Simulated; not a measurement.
# Simulated STM of Rh(110)-(1x2)-N, top site

Wanted: filled- and empty-state images of Rh(110)-(1x2)-N, top site.

Main program and level: unnamed code; plane-wave DFT, r2SCAN, built-in PAW, in the first sound run; inputs show where later runs differ.

**1. Starting point**

The cell holds 11 atoms: 10 Rh and 1 N. Cell: a = 7.600 Å, b = 2.687 Å, c = 24.546 Å, α = 90.0°, β = 90.0°, γ = 90.0°. Vacuum lies along c.

**2. Relaxing the slab**

The structure is relaxed first, because levels and dipoles at a surface follow the positions of the outer atoms.

File input.yaml:

```yaml
crystal:
  lattice:
    - [7.6, 0.0, 0.0]
    - [0.0, 2.6870057685, 0.0]
    - [0.0, 0.0, 24.5461938498]
  atoms:
    - { symbol: Rh, position: [0.0, 0.0, 0.3462858662] }
    - { symbol: Rh, position: [0.5, 0.0, 0.3462858662] }
    - { symbol: Rh, position: [0.25, 0.5, 0.4010195204] }
    - { symbol: Rh, position: [0.75, 0.5, 0.4010195204] }
    - { symbol: Rh, position: [0.0, 0.0, 0.4557531745] }
    - { symbol: Rh, position: [0.5, 0.0, 0.4557531745] }
    - { symbol: Rh, position: [0.25, 0.5, 0.5104868286] }
    - { symbol: Rh, position: [0.75, 0.5, 0.5104868286] }
    - { symbol: Rh, position: [0.0, 0.0, 0.5652204827] }
    - { symbol: Rh, position: [0.5, 0.0, 0.5652204827] }
    - { symbol: "N", position: [0.0, 0.0, 0.6537141338] }
kpoints:
  mp_grid: { grid: [4, 10, 1] }
hamiltonian:
  xc: r2scan
scf:
  occupations: { method: fermi_dirac, width: 0.1 }
  convergence: { dr2_threshold: 1.0e-08 }
efield:
  axis: 3
  dipole_correction: true
  ramp_position: 0.97
  ramp_width: 0.06
relax:
  f_tol: 0.015
  max_steps: 90
  constraints: [{ sites: [0, 1, 2, 3] }]
output:
  write_potential: true
  write_density: true
  volumetric_format: npy
```

Started as:

```sh
$ dft run input.yaml --threads 4 --pin off --max-ram 12288MiB --backend cpu --events-out ev --progress --plain --runs-dir out
```

Numbers of over 12 decimals in the logs are rounded to 6 here.

Output:

```text
Engine: dft, x86_64-unknown-linux-gnu
Pseudopotentials: kind: paw
Pseudopotential: Rh, paw, valence charge 17, recommended cutoff 500 eV (meta_gga), Rh.paw
Pseudopotential: N, paw, valence charge 5, recommended cutoff 500 eV (meta_gga), N.paw
Functional definition: r2SCAN
  parameter k0 = 0.174
  parameter k1 = 0.065
  parameter a1 = 4.9479
  exchange = r2scan_x(k0 = k0, k1 = k1, a1 = a1)
  correlation = r2scan_c
Crystal: 11 atoms, lattice volume = 501.264 Å³
Basis set: ecut = 500 eV, 12619 PW (Γ), exchange–correlation on 240×80×720 points (64 copies of the dense FFT grid, shifted against one another)
Bands: 105, of which v1, the nominal top of the filled ones, is band 88 counted from 1 (87 counted from 0)
Symmetry: 4 space group operations
Space group: Pmm2 (ITA 25), of the structure as read, at distance tolerance 7.9e-5 Å
k-points: 18 of 40
Non-local potential: Rh, projectors of the file, l = 0: 3, l = 1: 2, l = 2: 2, l = 3: 1
Non-local potential: N, projectors of the file, l = 0: 2, l = 1: 2, l = 2: 1
PAW form: soft (Blöchl's): semilocal exchange-correlation on the pseudo side does not see the compensation charge
PAW frozen core: Rh, regenerated for the run's functional (the file was generated under x = pbe(κ = 0.804, μ = 0.219515), c = pbe(β = 0.066725))
PAW frozen core: N, regenerated for the run's functional (the file was generated under x = pbe(κ = 0.804, μ = 0.219515), c = pbe(β = 0.066725))
PAW one-centre angular grid: Rh, 590 points (default); XC on 160 Gauss nodes
PAW one-centre angular grid: N, 302 points (default); XC on 160 Gauss nodes
Initial density: superposition of atomic densities (neutral atoms: chi_scale 0, normalization atom), corrected by the library's trained network
Initial wavefunctions: pseudopotential atomic-orbital guess
Functional: x = r2scan, c = r2scan; τ floored in thin density (d = 2e-4 eV/Å³)
SCF iter   1: F=—  HF=-64526.911881 eV  |F-HF|=—  |Δ(HF+E_count)|=         —  Δρ=1.47e-2  dr2=4.84e0  dr2_τ=1.58e-1  ethr=1.77e-3  p=-0.230 e·Å  D=-8.31e-2 V/Å  ΔV_dip=2.04 eV  dr2_dipole=7.31e-1  V_vac-E_F(+/−)=6.68/4.64 eV  ⟨swp⟩=8.4  Hψ=8333  notcnv=0  defer=16
efield: sawtooth ramp at fractional position 0.9700 (set: `efield.ramp_position`, or a place that a band, a saddle search or an elastic batch's reference lends), width 0.0600; the density the first Hamiltonian is built on has a dipole p = -0.230 e·Å; the dipole correction subtracts the counter field D = -8.31e-2 V/Å, which shifts the + side's vacuum level by +2.04 eV against the − side's; the planar-averaged density in the ramp window peaks in size at 3.6e-5 e/Å³
preconditioner: auto → LDOS  [metal: Δε(μ)=0.007 eV  Ē_g=5.224 eV  σ=0.100 eV  W_gap=0.02  n_scr=76 (ndim 8)  ℏωp=16.2 eV  f_vac=0.626  D(μ)=18.84/eV (n_scr^D=148)  β→1.0]
SCF iter   2: F=—  HF=-64526.898981 eV  |F-HF|=—  |Δ(HF+E_count)|=   1.29e-2  Δρ=4.87e-3  dr2=9.23e-2  dr2_τ=5.81e-2  ethr=1.77e-3  p=-0.226 e·Å  D=-8.16e-2 V/Å  ΔV_dip=2.00 eV  dr2_dipole=2.03e-3  V_vac-E_F(+/−)=6.76/4.76 eV  ⟨swp⟩=2.0  Hψ=2311  notcnv=0  defer=27
SCF iter   3: F=—  HF=-64526.928404 eV  |F-HF|=—  |Δ(HF+E_count)|=   2.94e-2  Δρ=2.36e-3  dr2=5.57e-2  dr2_τ=1.15e-3  ethr=5.27e-5  p=-0.230 e·Å  D=-8.29e-2 V/Å  ΔV_dip=2.04 eV  dr2_dipole=4.56e-3  V_vac-E_F(+/−)=6.75/4.71 eV  ⟨swp⟩=2.0  Hψ=3126  notcnv=0  defer=27
SCF iter   4: F=—  HF=-64526.927110 eV  |F-HF|=—  |Δ(HF+E_count)|=   1.29e-3  Δρ=7.80e-4  dr2=8.51e-3  dr2_τ=1.27e-4  ethr=3.19e-5  p=-0.229 e·Å  D=-8.26e-2 V/Å  ΔV_dip=2.03 eV  dr2_dipole=6.15e-4  V_vac-E_F(+/−)=6.74/4.71 eV  ⟨swp⟩=1.5  Hψ=1878  notcnv=0  defer=27
SCF iter   5: F=—  HF=-64526.927322 eV  |F-HF|=—  |Δ(HF+E_count)|=   2.12e-4  Δρ=2.68e-4  dr2=8.21e-4  dr2_τ=2.04e-5  ethr=4.86e-6  p=-0.230 e·Å  D=-8.30e-2 V/Å  ΔV_dip=2.04 eV  dr2_dipole=1.14e-5  V_vac-E_F(+/−)=6.73/4.70 eV  ⟨swp⟩=1.3  Hψ=1896  notcnv=0  defer=27
SCF iter   6: F=—  HF=-64526.927383 eV  |F-HF|=—  |Δ(HF+E_count)|=   6.12e-5  Δρ=7.13e-5  dr2=2.45e-5  dr2_τ=3.51e-6  ethr=4.69e-7  p=-0.230 e·Å  D=-8.30e-2 V/Å  ΔV_dip=2.04 eV  dr2_dipole=5.79e-7  V_vac-E_F(+/−)=6.73/4.70 eV  ⟨swp⟩=2.2  Hψ=2789  notcnv=0  defer=27
SCF iter   7: F=—  HF=-64526.927393 eV  |F-HF|=—  |Δ(HF+E_count)|=   9.79e-6  Δρ=4.44e-5  dr2=1.49e-5  dr2_τ=1.11e-6  ethr=1.40e-8  p=-0.230 e·Å  D=-8.30e-2 V/Å  ΔV_dip=2.04 eV  dr2_dipole=5.79e-8  V_vac-E_F(+/−)=6.73/4.69 eV  ⟨swp⟩=3.0  Hψ=4005  notcnv=0  defer=27
SCF iter   8: F=—  HF=-64526.926916 eV  |F-HF|=—  |Δ(HF+E_count)|=   4.77e-4  Δρ=1.27e-5  dr2=6.63e-7  dr2_τ=6.20e-8  ethr=8.49e-9  p=-0.230 e·Å  D=-8.30e-2 V/Å  ΔV_dip=2.04 eV  dr2_dipole=4.30e-9  V_vac-E_F(+/−)=6.73/4.69 eV  ⟨swp⟩=2.0  Hψ=2731  notcnv=0  defer=27
SCF iter   9: F=—  HF=-64526.926916 eV  |F-HF|=—  |Δ(HF+E_count)|=   2.36e-9  Δρ=3.67e-6  dr2=9.41e-8  dr2_τ=5.01e-9  ethr=3.79e-10  p=-0.230 e·Å  D=-8.30e-2 V/Å  ΔV_dip=2.04 eV  dr2_dipole=6.34e-10  V_vac-E_F(+/−)=6.73/4.69 eV  ⟨swp⟩=2.2  Hψ=3030  notcnv=0  defer=27
SCF iter  10: F=—  HF=-64526.926916 eV  |F-HF|=—  |Δ(HF+E_count)|=   1.64e-8  Δρ=1.61e-6  dr2=2.45e-8  dr2_τ=1.69e-9  ethr=5.38e-11  p=-0.230 e·Å  D=-8.30e-2 V/Å  ΔV_dip=2.04 eV  dr2_dipole=6.99e-10  V_vac-E_F(+/−)=6.73/4.69 eV  ⟨swp⟩=3.3  Hψ=4221  notcnv=0  defer=27
SCF iter  11: F=-64526.926916 eV  HF=-64526.926916 eV  |F-HF|=5.38e-10  |Δ(HF+E_count)|=   6.69e-9  Δρ=5.93e-7  dr2=4.02e-9  dr2_τ=1.07e-10  ethr=5.71e-12  p=-0.230 e·Å  D=-8.30e-2 V/Å  ΔV_dip=2.04 eV  dr2_dipole=8.22e-12  V_vac-E_F(+/−)=6.73/4.69 eV  ⟨swp⟩=9.7  Hψ=13034  notcnv=0
SCF 1 converged in 11 iterations: F = -64526.926916 eV  dr2 = 4.02e-9
  greatest PAW one-centre occupation: 1.000 electrons in one spin orbital (limit 2), on the Rh atom at site 9 (counted from 0), in its partial waves of l = 1
relax step   1: F+E_penalty+E_count = -64526.92691585 eV  Δ(F+E_penalty+E_count) = +0.000e0 eV  max|allowed force component| = 5.260e0 eV/Å  Δτ_max = 0.0000 Å  (11 SCF iters, accepted)
Initial density: handed on by an earlier stage of this run
Initial wavefunctions: those handed on with the density
iter 1 solved again at ethr=2.67e-3 eV; its pass at ethr=3.10e-3 eV (dr2=4.68e0 eV) is discarded
SCF iter   1: F=—  HF=-64527.681287 eV  |F-HF|=—  |Δ(HF+E_count)|=         —  Δρ=1.88e-2  dr2=4.68e0  dr2_τ=4.42e0  ethr=2.67e-3  p=-0.230 e·Å  D=-8.30e-2 V/Å  ΔV_dip=2.04 eV  dr2_dipole=1.01e0  V_vac-E_F(+/−)=6.68/4.65 eV  ⟨swp⟩=1.0  Hψ=6464  notcnv=0  defer=22
[...]
SCF iter   3: F=—  HF=-64529.666534 eV  |F-HF|=—  |Δ(HF+E_count)|=   3.98e-5  Δρ=9.00e-5  dr2=8.02e-5  dr2_τ=6.03e-6  ethr=2.84e-7  p=-0.128 e·Å  D=-4.63e-2 V/Å  ΔV_dip=1.14 eV  dr2_dipole=2.63e-6  V_vac-E_F(+/−)=5.67/4.54 eV  ⟨swp⟩=2.1  Hψ=3287  notcnv=0  defer=32
SCF iter   4: F=—  HF=-64529.666546 eV  |F-HF|=—  |Δ(HF+E_count)|=   1.13e-5  Δρ=5.64e-5  dr2=2.38e-5  dr2_τ=1.61e-6  ethr=4.58e-8  p=-0.128 e·Å  D=-4.63e-2 V/Å  ΔV_dip=1.14 eV  dr2_dipole=3.69e-8  V_vac-E_F(+/−)=5.67/4.54 eV  ⟨swp⟩=3.2  Hψ=3746  notcnv=0  defer=32
SCF iter   5: F=—  HF=-64529.666540 eV  |F-HF|=—  |Δ(HF+E_count)|=   5.95e-6  Δρ=1.99e-5  dr2=2.15e-6  dr2_τ=1.15e-7  ethr=1.36e-8  p=-0.128 e·Å  D=-4.63e-2 V/Å  ΔV_dip=1.14 eV  dr2_dipole=3.07e-8  V_vac-E_F(+/−)=5.67/4.54 eV  ⟨swp⟩=2.3  Hψ=2918  notcnv=0  defer=32
SCF iter   6: F=—  HF=-64529.666057 eV  |F-HF|=—  |Δ(HF+E_count)|=   4.82e-4  Δρ=5.94e-6  dr2=3.25e-7  dr2_τ=1.68e-8  ethr=1.23e-9  p=-0.128 e·Å  D=-4.63e-2 V/Å  ΔV_dip=1.14 eV  dr2_dipole=1.79e-8  V_vac-E_F(+/−)=5.67/4.54 eV  ⟨swp⟩=2.0  Hψ=3092  notcnv=0  defer=32
SCF iter   7: F=—  HF=-64529.666057 eV  |F-HF|=—  |Δ(HF+E_count)|=   5.62e-8  Δρ=2.65e-6  dr2=4.07e-8  dr2_τ=2.29e-9  ethr=1.85e-10  p=-0.128 e·Å  D=-4.63e-2 V/Å  ΔV_dip=1.14 eV  dr2_dipole=1.25e-9  V_vac-E_F(+/−)=5.67/4.54 eV  ⟨swp⟩=2.0  Hψ=2814  notcnv=0  defer=32
SCF iter   8: F=-64529.666057 eV  HF=-64529.666057 eV  |F-HF|=2.44e-9  |Δ(HF+E_count)|=   4.91e-8  Δρ=9.19e-7  dr2=7.69e-9  dr2_τ=3.71e-10  ethr=5.71e-12  p=-0.128 e·Å  D=-4.63e-2 V/Å  ΔV_dip=1.14 eV  dr2_dipole=6.34e-11  V_vac-E_F(+/−)=5.67/4.54 eV  ⟨swp⟩=10.2  Hψ=14122  notcnv=0
SCF 7 converged in 8 iterations: F = -64529.666057 eV  dr2 = 7.69e-9
relax step   7: F+E_penalty+E_count = -64529.66605742 eV  Δ(F+E_penalty+E_count) = -1.842e-4 eV  max|allowed force component| = 5.684e-3 eV/Å  Δτ_max = 0.0067 Å  (8 SCF iters, accepted)
NSCF: frozen V_eff on 18 k-points
the band table was solved once a step of the walk had ended and its energy, with any forces and stress, was formed, with the checks that follow a solve (9368 applications of the Hamiltonian). They found nothing against the state; the energy, forces and stress were not computed again (output.eigenvalues in the input reference)
iter 1 solved again at ethr=4.31e-12 eV; its pass at ethr=3.10e-3 eV (dr2=7.54e-9 eV) is discarded
SCF iter   1: F=—  HF=-64529.666057 eV  |F-HF|=—  |Δ(HF+E_count)|=         —  Δρ=9.19e-7  dr2=7.70e-9  dr2_τ=3.70e-10  ethr=4.31e-12  p=-0.128 e·Å  D=-4.63e-2 V/Å  ΔV_dip=1.14 eV  dr2_dipole=6.34e-11  V_vac-E_F(+/−)=5.67/4.54 eV  ⟨swp⟩=2.1  Hψ=6671  notcnv=0
efield: sawtooth ramp at fractional position 0.9700 (kept from the solve that this one continues, or follows in the run), width 0.0600; the density the first Hamiltonian is built on has a dipole p = -0.128 e·Å; the dipole correction subtracts the counter field D = -4.63e-2 V/Å, which shifts the + side's vacuum level by +1.14 eV against the − side's; the planar-averaged density in the ramp window peaks in size at 1.7e-5 e/Å³
preconditioner: auto → LDOS  [metal: Δε(μ)=0.013 eV  Ē_g=5.611 eV  σ=0.100 eV  W_gap=0.03  n_scr=76 (ndim 8)  ℏωp=16.2 eV  f_vac=0.638  D(μ)=15.83/eV (n_scr^D=84)  β→1.0]
SCF iter   2: F=-64529.666057 eV  HF=-64529.666057 eV  |F-HF|=3.57e-10  |Δ(HF+E_count)|=   4.45e-9  Δρ=7.60e-7  dr2=5.75e-9  dr2_τ=2.04e-10  ethr=4.31e-12  p=-0.128 e·Å  D=-4.63e-2 V/Å  ΔV_dip=1.14 eV  dr2_dipole=1.09e-10  V_vac-E_F(+/−)=5.67/4.54 eV  ⟨swp⟩=9.4  Hψ=12785  notcnv=0
SCF 8 converged in 2 iterations: F = -64529.666057 eV  dr2 = 5.75e-9
NSCF: frozen V_eff on 18 k-points
the band table was solved once a step of the walk had ended and its energy, with any forces and stress, was formed, with the checks that follow a solve (8600 applications of the Hamiltonian). They found nothing against the state; the energy, forces and stress were not computed again (output.eigenvalues in the input reference)
WARN: The output density's exchange-correlation potential varies sharply where the density is thin. Do not read a vacuum level from v_tot or v_xc, or from such a field of the output density. On a cell that repeats whose density bears no net charge and no dipole along the vacuum's axis use v_es (v_loc + v_h of the components); under efield.dipole_correction with no amplitude use v_es + v_field, which holds any externa [...]
SCF converged after 2 iterations
Free energy (F): -64529.666057 eV
Harris-Foulkes:  -64529.666057 eV  (|F-HF|=3.57e-10)
Internal energy: -64529.142418 eV  (E = F + TS)
E sigma→0 (E₀):  -64529.404238 eV
Entropy (-TS):   -0.523640 eV (-47.604 meV/atom)
Fermi energy:    2.574987 eV
Dipole field:    D = -0.046337 V/Å  (p = -0.128361 e·Å, saw-weighted, corrected)
Work function:   Φ+ = 5.6736 eV   Φ− = 4.5362 eV
Levels:          The Fermi level and band energies are counted from a zero that moves with the ramp; work functions are not
--- Per-component energies (eV) ---
  E_band       = -4354.792356
  E_kinetic    = 5844.596230
  E_local      = -299947.165450  (includes V_loc(G=0)·N_el)
  E_nonlocal   = 3610.440140
  E_hartree    = 145953.480250
  E_xc         = -2214.268072
  E_vxc        = -3207.991382  (∫ρ·V_xc dr)
  E_paw        = -36173.780254  (= ΣΔE_a)
  E_vpaw       = -2771.733954  (= ΣTr[D̂ρ^β])
  E_aug_tail   = 0.006485  (compensation charges beyond the density's cutoff)
  E_vtau       = 217.968280  (kinetic-family band-sum trace: ∫τ·v_τ [+ j·A + Jᵃ·Aᵃ] dr)
  E_efield     = 0.002974  (sawtooth field / dipole correction)
  E_vefield    = -7.874652  (∫n·V_field dr)
  E_ewald      = 118401.274439
  E_core_change = -3.729159  (= ΣΔE_core)
  E_smearing   = -0.523640  (= −TS)
  E_closure    = -0.000000  (closes the sum)
  Σ components = -64529.666057   (vs F -64529.666057, Δ=0.00e0)
--- Forces (eV/Å), atoms counted from 1 ---
  atom   1  Rh     0.00000000     0.00000000     0.65235617
  atom   2  Rh    -0.00000000    -0.00000000     1.04509043
  atom   3  Rh     0.15117297    -0.00000000    -0.84757057
  atom   4  Rh    -0.15117297     0.00000000    -0.84757057
  atom   5  Rh     0.00000000     0.00000000    -0.00206495
  atom   6  Rh    -0.00000000    -0.00000000     0.00566384
  atom   7  Rh    -0.00182590    -0.00000000    -0.00268520
  atom   8  Rh     0.00182590     0.00000000    -0.00268520
  atom   9  Rh     0.00000000     0.00000000     0.00129039
  atom  10  Rh    -0.00000000    -0.00000000    -0.00226583
  atom  11  N      0.00000000     0.00000000     0.00046603
  max |Σ_I F_I| component: 2.45e-5 eV/Å
--- Band table (eV; the first three rows and the last of 18) ---
  k-point 0: bands = [... 84 lower, 1.8919, 2.3665, 2.3678, 2.5950, 2.6114, 2.6990, 2.8974, 2.9608, ... 13 higher]
  k-point 1: bands = [... 84 lower, 1.9565, 2.0483, 2.2310, 2.2386, 2.3841, 2.4715, 2.6411, 2.7589, ... 13 higher]
  k-point 2: bands = [... 84 lower, 1.9047, 1.9785, 2.0739, 2.1991, 2.2501, 2.4161, 2.7687, 2.7821, ... 13 higher]
  k-point 17: bands = [... 84 lower, 2.6489, 2.8841, 3.0271, 3.2672, 3.2896, 3.4109, 3.4133, 3.5003, ... 13 higher]
--- Relaxed structure (7 steps of the walk, 7 accepted, 0 SCFs on fresh bases) ---
  F+E_penalty+E_count = -64529.66605742 eV   max|allowed force component| = 5.684e-3 eV/Å
  atoms:
    - { symbol: Rh, position: [0.0, 0.0, 0.3462858662] }
    - { symbol: Rh, position: [0.500000, 0.0, 0.3462858662] }
    - { symbol: Rh, position: [0.250000, 0.5, 0.401020] }
    - { symbol: Rh, position: [0.750000, 0.5, 0.401020] }
    - { symbol: Rh, position: [0, 0, 0.452160] }
    - { symbol: Rh, position: [0.500000, 0, 0.453835] }
    - { symbol: Rh, position: [0.243180, 0.5, 0.512389] }
    - { symbol: Rh, position: [0.756820, 0.5, 0.512389] }
    - { symbol: Rh, position: [0, 0, 0.569061] }
    - { symbol: Rh, position: [0.500000, 0, 0.558222] }
    - { symbol: N, position: [0, 0, 0.635207] }
```

The job ended after 4.8 min (4 threads of Intel Xeon Platinum 8223CL at 3.00GHz (Skylake/Cascade Lake), shared host; peak memory 2.9 GiB).

This run has no spin polarisation although its electron count is odd.

Relaxation path:

```tsv
step	energy less that of the first step (eV)	largest force component (eV/Å)
1	0.0000	5.2599
2	-1.8156	5.6018
3	-2.5748	3.1404
4	-2.6160	3.8147
5	-2.7361	0.2698
6	-2.7390	0.0481
7	-2.7391	0.0057
```

Forces are held to the 4 operations that the run works with; a distortion that breaks them can't arise in this run.

The atoms that moved most (Å):

```tsv
atom	dx	dy	dz	length
N11	0.000	0.000	-0.454	0.454
Rh10	0.000	0.000	-0.172	0.172
Rh9	0.000	0.000	0.094	0.094
Rh5	0.000	0.000	-0.088	0.088
Rh8	0.052	0.000	0.047	0.070
Rh7	-0.052	0.000	0.047	0.070
Rh6	0.000	0.000	-0.047	0.047
```

Final coordinates:

```cif
data_structure
_symmetry_space_group_name_H-M 'P 1'
_symmetry_Int_Tables_number 1
_cell_length_a 7.6000
_cell_length_b 2.6870
_cell_length_c 24.5462
_cell_angle_alpha 90.000
_cell_angle_beta 90.000
_cell_angle_gamma 90.000
_cell_volume 501.26
loop_
_atom_site_label
_atom_site_type_symbol
_atom_site_fract_x
_atom_site_fract_y
_atom_site_fract_z
_atom_site_occupancy
Rh1 Rh 0.00000 0.00000 0.34629 1
Rh2 Rh 0.50000 0.00000 0.34629 1
Rh3 Rh 0.25000 0.50000 0.40102 1
Rh4 Rh 0.75000 0.50000 0.40102 1
Rh5 Rh 0.00000 0.00000 0.45216 1
Rh6 Rh 0.50000 0.00000 0.45384 1
Rh7 Rh 0.24318 0.50000 0.51239 1
Rh8 Rh 0.75682 0.50000 0.51239 1
Rh9 Rh 0.00000 0.00000 0.56906 1
Rh10 Rh 0.50000 0.00000 0.55822 1
N11 N 0.00000 0.00000 0.63521 1
```

Numbers from this step:

| Quantity | Value |
| --- | --- |
| energy at zero smearing | -64529.4042 eV |
| work function, upper face | 5.674 eV |
| work function, lower face | 4.536 eV |
| dipole along the normal | -0.1284 e·Å |
| step between the vacuum levels | 1.137 eV |

The relaxation took 7 steps and lowered the energy by 2.7 eV; the largest force on the free atoms ends at 0.0057 eV/Å.

The work function of the upper face is 5.67 eV.

(Part 1 of 3 ends here.)

[Logs are printed without paths, hosts, clocks, repeated set-up lines and the standing remarks that a program may print on its own settings, such as how far it seeks lower states.]

[Hosts, paths, dates, database ids (printed as entryN), source tags and the programs' standing remarks are cut or masked in the printed files.]
